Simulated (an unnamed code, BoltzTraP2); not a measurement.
# Band extrema and thermoelectric coefficients of AlBP2 (invented, CuAu-ordered zincblende type)

Wanted: the gap, valleys, effective masses and constant-relaxation-time transport of AlBP2 (invented, CuAu-ordered zincblende type).

Calculated with the unnamed code; DFT PBEsol, scalar-relativistic, plane waves, PAW.

## (1) The structure

Symmetry: P-4m2, No. 115, tetragonal system. The conventional cell has a = 3.470 Å, b = 3.470 Å, c = 4.907 Å, α = 90.00°, β = 90.00°, γ = 90.00°. Nearest to B lie 4 P at 2.13 Å. Nearest to Al lie 4 P at 2.13 Å. Nearest to P lie 2 B at 2.13 Å and 2 Al at 2.13 Å. Farther neighbours are not listed.

Structure file:

```cif
data_structure
_symmetry_space_group_name_H-M 'P 1'
_symmetry_Int_Tables_number 1
_cell_length_a 3.4701
_cell_length_b 3.4701
_cell_length_c 4.9075
_cell_angle_alpha 90.000
_cell_angle_beta 90.000
_cell_angle_gamma 90.000
_cell_volume 59.09
loop_
_atom_site_label
_atom_site_type_symbol
_atom_site_fract_x
_atom_site_fract_y
_atom_site_fract_z
_atom_site_occupancy
B1 B 0.00000 0.00000 0.00000 1
Al2 Al 0.50000 0.50000 0.50000 1
P3 P 0.00000 0.50000 0.25000 1
P4 P 0.50000 0.00000 0.75000 1
```

## (2) A first look on a coarse mesh

A coarse mesh with broad smearing shows cheaply whether there is a gap and how far the cell is from rest. The later settings follow from it.

The input, input.yaml:

```yaml
crystal:
  lattice:
    - [3.47011, 0.0, 0.0]
    - [0.0, 3.47011, 0.0]
    - [0.0, 0.0, 4.90748]
  atoms:
    - { symbol: B, position: [0.0, 0.0, 0.0] }
    - { symbol: Al, position: [0.5, 0.5, 0.5] }
    - { symbol: P, position: [0.0, 0.5, 0.25] }
    - { symbol: P, position: [0.5, 0.0, 0.75] }
kpoints:
  mp_grid: { grid: [6, 6, 4] }
hamiltonian:
  xc: pbesol
scf:
  occupations: { method: gaussian, width: 0.1 }
output:
  forces: true
  stress: true
  eigenvalues: true
```

Launch:

```sh
dft run input.yaml --threads 2 --pin off --max-ram 5120MiB --backend cpu --events-out ev --progress --plain --runs-dir out
```

Numbers of over 12 decimals in the logs are rounded to 6 here.

The program printed:

```text
Engine: dft, x86_64-unknown-linux-gnu
Pseudopotentials: kind: paw
Pseudopotential: B, paw, valence charge 3, recommended cutoff 420 eV (normal), B.paw
Pseudopotential: Al, paw, valence charge 3, recommended cutoff 420 eV (normal), Al.paw
Pseudopotential: P, paw, valence charge 5, recommended cutoff 420 eV (normal), P.paw
Functional definition: PBEsol
  exchange = pbesol_x
  correlation = pbesol_c
Crystal: 4 atoms, lattice volume = 59.094 Å³
Basis set: ecut = 420 eV, 1149 PW (Γ), exchange–correlation on 48×48×72 points (8 copies of the dense FFT grid, shifted against one another)
Bands: 12, of which v1, the nominal top of the filled ones, is band 8 counted from 1 (7 counted from 0)
Symmetry: 8 space group operations
Space group: P-4m2 (ITA 115), of the structure as read, at distance tolerance 3.9e-5 Å
k-points: 30 of 144 (time reversal used)
Non-local potential: B, projectors of the file, l = 0: 2, l = 1: 2, l = 2: 1
Non-local potential: Al, projectors of the file, l = 0: 2, l = 1: 2, l = 2: 1
Non-local potential: P, projectors of the file, l = 0: 2, l = 1: 2, l = 2: 2
PAW form: soft (Blöchl's): semilocal exchange-correlation on the pseudo side does not see the compensation charge
PAW frozen core: B, regenerated for the run's functional, and the local potential with it (the file was generated under x = pbe(κ = 0.804, μ = 0.219515), c = pbe(β = 0.066725))
PAW frozen core: Al, regenerated for the run's functional, and the local potential with it (the file was generated under x = pbe(κ = 0.804, μ = 0.219515), c = pbe(β = 0.066725))
PAW frozen core: P, regenerated for the run's functional, and the local potential with it (the file was generated under x = pbe(κ = 0.804, μ = 0.219515), c = pbe(β = 0.066725))
PAW one-centre angular grid: B, 110 points (default); XC on 64 Gauss nodes
PAW one-centre angular grid: Al, 110 points (default); XC on 64 Gauss nodes
PAW one-centre angular grid: P, 110 points (default); XC on 64 Gauss nodes
Initial density: superposition of atomic densities (neutral atoms: chi_scale 0, normalization atom), corrected by the library's trained network
Initial wavefunctions: pseudopotential atomic-orbital guess
Functional: x = pbesol(κ = 0.804, μ = 0.123457), c = pbesol(β = 0.046)
SCF iter   1: F=—  HF=-2156.997845 eV  |F-HF|=—  |Δ(HF+E_count)|=         —  Δρ=3.42e-3  dr2=1.32e-2  ethr=1.77e-3  ⟨swp⟩=7.1  Hψ=2781  notcnv=0
preconditioner: auto → none  [insulator: Δε(μ)=0.467 eV  Ē_g=9.353 eV  σ=0.100 eV  W_gap=1.00  n_scr=6 (ndim 8)  ℏωp=19.3 eV  f_vac=0.000  D(μ)=0.00/eV (n_scr^D=0)  ε∞_Penn≈5.3]
SCF iter   2: F=—  HF=-2156.995329 eV  |F-HF|=—  |Δ(HF+E_count)|=   2.52e-3  Δρ=1.52e-3  dr2=3.62e-3  ethr=8.25e-5  ⟨swp⟩=2.5  Hψ=812  notcnv=0
SCF iter   3: F=—  HF=-2156.994650 eV  |F-HF|=—  |Δ(HF+E_count)|=   6.79e-4  Δρ=7.92e-4  dr2=5.19e-4  ethr=2.26e-5  ⟨swp⟩=2.0  Hψ=514  notcnv=0
SCF iter   4: F=—  HF=-2156.994625 eV  |F-HF|=—  |Δ(HF+E_count)|=   2.48e-5  Δρ=3.06e-4  dr2=6.03e-5  ethr=3.24e-6  ⟨swp⟩=2.1  Hψ=483  notcnv=0
SCF iter   5: F=—  HF=-2156.994585 eV  |F-HF|=—  |Δ(HF+E_count)|=   4.07e-5  Δρ=7.58e-5  dr2=2.24e-6  ethr=3.77e-7  ⟨swp⟩=2.4  Hψ=589  notcnv=0
SCF iter   6: F=-2156.994586 eV  HF=-2156.994586 eV  |F-HF|=1.48e-8  |Δ(HF+E_count)|=   1.46e-6  Δρ=9.31e-6  dr2=4.22e-8  ethr=6.25e-10  ⟨swp⟩=6.3  Hψ=2392  notcnv=0
SCF 1 converged in 6 iterations: F = -2156.994586 eV  dr2 = 4.22e-8
  greatest PAW one-centre occupation: 0.782 electrons in one spin orbital (limit 2), on the P atom at site 3 (counted from 0), in its partial waves of l = 0
SCF converged after 6 iterations
Free energy (F): -2156.994586 eV
Harris-Foulkes:  -2156.994586 eV  (|F-HF|=1.48e-8)
Internal energy: -2156.994585 eV  (E = F + TS)
E sigma→0 (E₀):  -2156.994585 eV
Entropy (-TS):   -0.000002 eV (-0.000 meV/atom)
Fermi energy:    7.863780 eV
--- Per-component energies (eV) ---
  E_band       = 31.119144
  E_kinetic    = 217.055601
  E_local      = -143.199365  (includes V_loc(G=0)·N_el)
  E_nonlocal   = 93.843330
  E_hartree    = 38.899616
  E_xc         = -195.813782
  E_vxc        = -191.587242  (∫ρ·V_xc dr)
  E_paw        = -1639.911576  (= ΣΔE_a)
  E_vpaw       = -22.793501  (= ΣTr[D̂ρ^β])
  E_aug_tail   = -0.000000  (compensation charges beyond the density's cutoff)
  E_ewald      = -527.994450
  E_core_change = 0.126042  (= ΣΔE_core)
  E_smearing   = -0.000002  (= −TS)
  E_closure    = 0.000000  (closes the sum)
  Σ components = -2156.994586   (vs F -2156.994586, Δ=0.00e0)
--- Forces (eV/Å), atoms counted from 1 ---
  atom   1  B     -0.00000000     0.00000000     0.00000000
  atom   2  Al    -0.00000000     0.00000000     0.00000000
  atom   3  P      0.00000000     0.00000000    -5.14818066
  atom   4  P      0.00000000     0.00000000     5.14818066
  max |Σ_I F_I| component: 0.00e0 eV/Å
--- Stress (GPa, compression-positive) ---
       16.324949       0.000000      -0.000000
        0.000000      16.324949       0.000000
       -0.000000       0.000000      14.706013
  P = ⅓ Tr σ = 15.7853 GPa (157.853 kbar)
--- Band table (eV; the first three rows and the last of 30) ---
  k-point 0: bands = [... 4 lower, 4.3306, 7.1136, 7.6018, 7.6018, 8.8915, 9.2327, 10.9753, 11.0108]
  k-point 1: bands = [... 4 lower, 4.5998, 6.2306, 6.7801, 6.7801, 8.7343, 9.9640, 10.4550, 12.0749]
  k-point 2: bands = [... 4 lower, 5.1364, 5.1364, 5.8549, 5.8549, 9.3210, 9.4198, 11.8325, 11.9167]
  k-point 29: bands = [... 4 lower, 2.6006, 3.2374, 3.2422, 3.2422, 11.7806, 12.4893, 12.4893, 13.2349]
```

The job ended after 1.2 s (2 threads of AMD EPYC 7R43, shared host; peak memory 0.36 GiB).

The column dr2 measures how far the density is from self-consistency, as an energy; F and HF (Harris–Foulkes) agree once it is small.

A gap read on the k-mesh alone can miss the band edges.

This step gave:

| Quantity | Value |
| --- | --- |
| free energy | -2156.9946 eV |
| pressure | 15.79 GPa |
| energy per atom | -539.2486 eV |
| volume per atom | 14.77 Å³ |
| VBM k | 0, 0, 0 |
| CBM k | -0.5, -0.5, 0 |
| gap on the ground-state mesh | 0.5113 eV |
| direct gap on the ground-state mesh | 1.290 eV |

Force by atom:

| atom | x (eV/Å) | y (eV/Å) | z (eV/Å) | size |
| --- | --- | --- | --- | --- |
| B1 | 0.00 | 0.00 | 0.00 | 0.00 |
| Al2 | 0.00 | 0.00 | 0.00 | 0.00 |
| P3 | 0.00 | 0.00 | -5.15 | 5.15 |
| P4 | 0.00 | 0.00 | 5.15 | 5.15 |

The cell starts compressed (15.8 GPa), and the mesh shows a gap of 0.51 eV.

## (3) Rough relaxation

The start is far from rest, so a rough relaxation on the coarse mesh comes first.

input.yaml, as its differences from that of step 2:

```diff
@@ -20 +20,6 @@
   eigenvalues: true
+relax:
+  adjacent_minimum: "off"
+  f_tol: 0.05
+  max_steps: 80
+  cell: { stress_tol: 0.5 }
```

The program printed:

```text
[...]
Crystal: 4 atoms, lattice volume = 59.094 Å³
Basis set: ecut = 420 eV, 1149 PW (Γ), exchange–correlation on 48×48×72 points (8 copies of the dense FFT grid, shifted against one another)
Bands: 12, of which v1, the nominal top of the filled ones, is band 8 counted from 1 (7 counted from 0)
Symmetry: 8 space group operations
[...]
k-points: 30 of 144 (time reversal used)
[...]
SCF iter   1: F=—  HF=-2156.997845 eV  |F-HF|=—  |Δ(HF+E_count)|=         —  Δρ=3.42e-3  dr2=1.32e-2  ethr=1.77e-3  ⟨swp⟩=7.1  Hψ=2781  notcnv=0
[...]
SCF iter   6: F=-2156.994586 eV  HF=-2156.994586 eV  |F-HF|=1.48e-8  |Δ(HF+E_count)|=   1.46e-6  Δρ=9.31e-6  dr2=4.22e-8  ethr=6.25e-10  ⟨swp⟩=6.3  Hψ=2392  notcnv=0
SCF 1 converged in 6 iterations: F = -2156.994586 eV  dr2 = 4.22e-8
[...]
relax step   1: F+E_penalty+E_count = -2156.99458613 eV  Δ(F+E_penalty+E_count) = +0.000e0 eV  max|allowed force component| = 5.148e0 eV/Å  Δτ_max = 0.0000 Å  P = +15.785 GPa  Ω = 59.094 Å³  (6 SCF iters, dr2 threshold 1.00e-7 eV, accepted)
Crystal: 4 atoms, lattice volume = 62.121 Å³
Basis set: ecut = 420 eV, 1205 PW (Γ), exchange–correlation on 48×48×72 points (8 copies of the dense FFT grid, shifted against one another)
[...]
iter 1 solved again at ethr=1.36e-3 eV; its pass at ethr=3.10e-3 eV (dr2=2.18e-1 eV) is discarded
[...]
SCF iter   6: F=-2158.115081 eV  HF=-2158.115081 eV  |F-HF|=1.62e-8  |Δ(HF+E_count)|=   5.13e-7  Δρ=2.33e-5  dr2=1.66e-7  ethr=2.50e-9  ⟨swp⟩=6.4  Hψ=2437  notcnv=0
SCF 2 converged in 6 iterations: F = -2158.115081 eV  dr2 = 1.66e-7
[...]
relax step   2: F+E_penalty+E_count = -2158.11508119 eV  Δ(F+E_penalty+E_count) = -1.120e0 eV  max|allowed force component| = 3.219e-1 eV/Å  Δτ_max = 0.1928 Å  P = +2.429 GPa  Ω = 62.121 Å³  energy of the carried Pulay correction = -1.279e-3 eV  (6 SCF iters, dr2 threshold 4.00e-7 eV, accepted)
Crystal: 4 atoms, lattice volume = 63.046 Å³
Basis set: ecut = 420 eV, 1237 PW (Γ), exchange–correlation on 48×48×72 points (8 copies of the dense FFT grid, shifted against one another)
[...]
SCF iter   6: F=-2158.251642 eV  HF=-2158.251642 eV  |F-HF|=2.32e-9  |Δ(HF+E_count)|=   9.16e-8  Δρ=5.26e-6  dr2=1.50e-8  ethr=2.50e-9  ⟨swp⟩=7.3  Hψ=2047  notcnv=0
SCF 3 converged in 6 iterations: F = -2158.251642 eV  dr2 = 1.50e-8
[...]
relax step   3: F+E_penalty+E_count = -2158.25164214 eV  Δ(F+E_penalty+E_count) = -1.366e-1 eV  max|allowed force component| = 1.480e-1 eV/Å  Δτ_max = 0.0239 Å  P = -0.227 GPa  Ω = 63.046 Å³  energy of the carried Pulay correction = -1.658e-3 eV  (6 SCF iters, dr2 threshold 4.00e-7 eV, accepted)
[...]
relax step   4: F+E_penalty+E_count = -2158.26509755 eV  Δ(F+E_penalty+E_count) = -1.346e-2 eV  max|allowed force component| = 4.569e-2 eV/Å  Δτ_max = 0.0025 Å  P = -0.368 GPa  Ω = 62.972 Å³  energy of the carried Pulay correction = -1.628e-3 eV  (5 SCF iters, dr2 threshold 4.00e-7 eV, accepted)
[...]
relax step   5: F+E_penalty+E_count = -2158.26547786 eV  Δ(F+E_penalty+E_count) = -3.803e-4 eV  max|allowed force component| = 1.132e-2 eV/Å  Δτ_max = 0.0014 Å  P = -0.062 GPa  Ω = 62.825 Å³  energy of the carried Pulay correction = -1.568e-3 eV  (4 SCF iters, dr2 threshold 4.00e-7 eV, accepted)
[...]
SCF iter   5: F=-2158.268682 eV  HF=-2158.268682 eV  |F-HF|=5.28e-11  |Δ(HF+E_count)|=   1.92e-9  Δρ=6.28e-7  dr2=1.31e-10  ethr=2.50e-11  ⟨swp⟩=6.5  Hψ=1818  notcnv=0
SCF 6 converged in 5 iterations: F = -2158.268682 eV  dr2 = 1.31e-10
relax step   6: F+E_penalty+E_count = -2158.26868231 eV  Δ(F+E_penalty+E_count) = -3.204e-3 eV  max|allowed force component| = 1.147e-2 eV/Å  Δτ_max = 0.0000 Å  P = +0.014 GPa  Ω = 62.825 Å³  stress off target by 8.73e-2 GPa  SCF on the basis re-selected at this cell (its energy is not comparable with the rows above)  (5 SCF iters)
basis re-selected at this cell: Δ(F+E_penalty+E_count) = -3.204e-3 eV, ΔP = +0.076 GPa vs the last step (what re-selecting the basis moved, of the pressure what is left beyond the Pulay correction that the steps carried, after the strain that the cell walked since its last selection, with what the two solves' SCF thresholds leave and, on support functions, any second-order correction that the steps lacked; it is no m [...]
SCF converged after 5 iterations
Free energy (F): -2158.268682 eV
[...]
Internal energy: -2158.268682 eV  (E = F + TS)
E sigma→0 (E₀):  -2158.268682 eV
Entropy (-TS):   -0.000000 eV (-0.000 meV/atom)
Fermi energy:    7.750174 eV
[...]
--- Forces (eV/Å), atoms counted from 1 ---
  atom   1  B      0.00000000     0.00000000     0.00000000
  atom   2  Al     0.00000000     0.00000000     0.00000000
  atom   3  P     -0.00000000     0.00000000     0.01146599
  atom   4  P     -0.00000000     0.00000000    -0.01146599
  max |Σ_I F_I| component: 1.94e-16 eV/Å
--- Stress (GPa, compression-positive) ---
       -0.022448       0.000000      -0.000000
        0.000000      -0.022448      -0.000000
       -0.000000      -0.000000       0.087287
  P = ⅓ Tr σ = 0.0141 GPa (0.141 kbar)
--- Band table (eV; the first three rows and the last of 30) ---
  k-point 0: bands = [... 4 lower, 3.6023, 6.8339, 7.4535, 7.4535, 8.0353, 8.3966, 10.7694, 10.8124]
  k-point 1: bands = [... 4 lower, 3.7147, 5.5622, 6.9230, 6.9230, 8.1994, 8.8418, 10.4707, 11.7460]
  k-point 2: bands = [... 4 lower, 3.8477, 3.8477, 6.4799, 6.4799, 8.5104, 8.9611, 11.0796, 11.5241]
  k-point 29: bands = [... 4 lower, 2.5101, 2.5736, 2.8825, 2.8825, 11.2834, 11.2834, 11.4245, 12.6767]
--- Relaxed structure (5 steps of the walk, 5 accepted, 1 SCFs on fresh bases) ---
  F+E_penalty+E_count = -2158.26868231 eV   max|allowed force component| = 1.147e-2 eV/Å   (the final SCF, on the basis selected at the relaxed cell)
  cell:  # Å, volume = 62.8250 Å³
    - [3.472839, 0, 0.0]
    - [0, 3.472839, 0.0]
    - [0.0, 0.0, 5.209110]
  atoms:
    - { symbol: B, position: [0, 0, -1.2151067245654136e-19] }
    - { symbol: Al, position: [0.500000, 0.500000, 0.5] }
    - { symbol: P, position: [0, 0.500000, 0.206639] }
    - { symbol: P, position: [0.500000, 0, 0.793361] }
```

Elapsed: 7.3 s, on 2 threads; peak memory 0.4 GiB; 14 s of CPU time.

The steps of the relaxation:

```csv
step,energy less that of the first step (eV),largest force component (eV/Å),pressure (GPa),volume (Å³)
1,0.0000,5.1482,15.79,59.09
2,-1.1205,0.3219,2.43,62.12
3,-1.2571,0.1480,-0.23,63.05
4,-1.2705,0.0457,-0.37,62.97
5,-1.2709,0.0113,-0.06,62.83
6*,-1.2741,0.0115,0.01,62.83
```

Relaxation steps marked * repeat the geometry before them on a plane-wave basis chosen anew for their cell, so energy and pressure can jump there.

The run keeps the 8 symmetry operations that it works with, so distortions that break them were not tested.

| conventional cell, symmetrised | before | after | change |
| --- | --- | --- | --- |
| a (Å) | 3.470 | 3.473 | +0.1 % |
| b (Å) | 3.470 | 3.473 | +0.1 % |
| c (Å) | 4.907 | 5.209 | +6.1 % |
| volume (Å³/atom) | 14.77 | 15.71 | +6.3 % |

The atoms that moved most (Å, as changes of fractional coordinates times the final cell):

```csv
atom,dx,dy,dz,length
P4,0.000,0.000,0.226,0.226
P3,0.000,0.000,-0.226,0.226
```

Final coordinates:

```xyz
4
Lattice="3.4728 0.0000 0.0000 0.0000 3.4728 0.0000 0.0000 0.0000 5.2091" Properties=species:S:1:pos:R:3 pbc="T T T"
B     0.0000    0.0000    0.0000
Al    1.7364    1.7364    2.6046
P     0.0000    1.7364    1.0764
P     1.7364    0.0000    4.1327
```

This step gave:

```yaml
free_energy: -2158.2687 eV
pressure: 0.01413 GPa
energy_per_atom: -539.5672 eV
volume_per_atom: 15.71 Å³
cbm_k: 0, 0, 0
gap_on_the_ground_state_mesh: 0.5818 eV
direct_gap_on_the_ground_state_mesh: 0.5818 eV
```

The relaxation ends with a largest force component of 0.011 eV/Å and a pressure of 0.01 GPa.

(Continued in part 2 of 4.)

[Launcher and loader lines and one remark on files are left out of these logs.]

[Logs are printed without paths, hosts, clocks, repeated set-up lines and the standing remarks that a program may print on its own settings, such as how far it seeks lower states.]

[Hosts, paths, dates, database ids (printed as entryN), source tags and the programs' standing remarks are cut or masked in the printed files.]
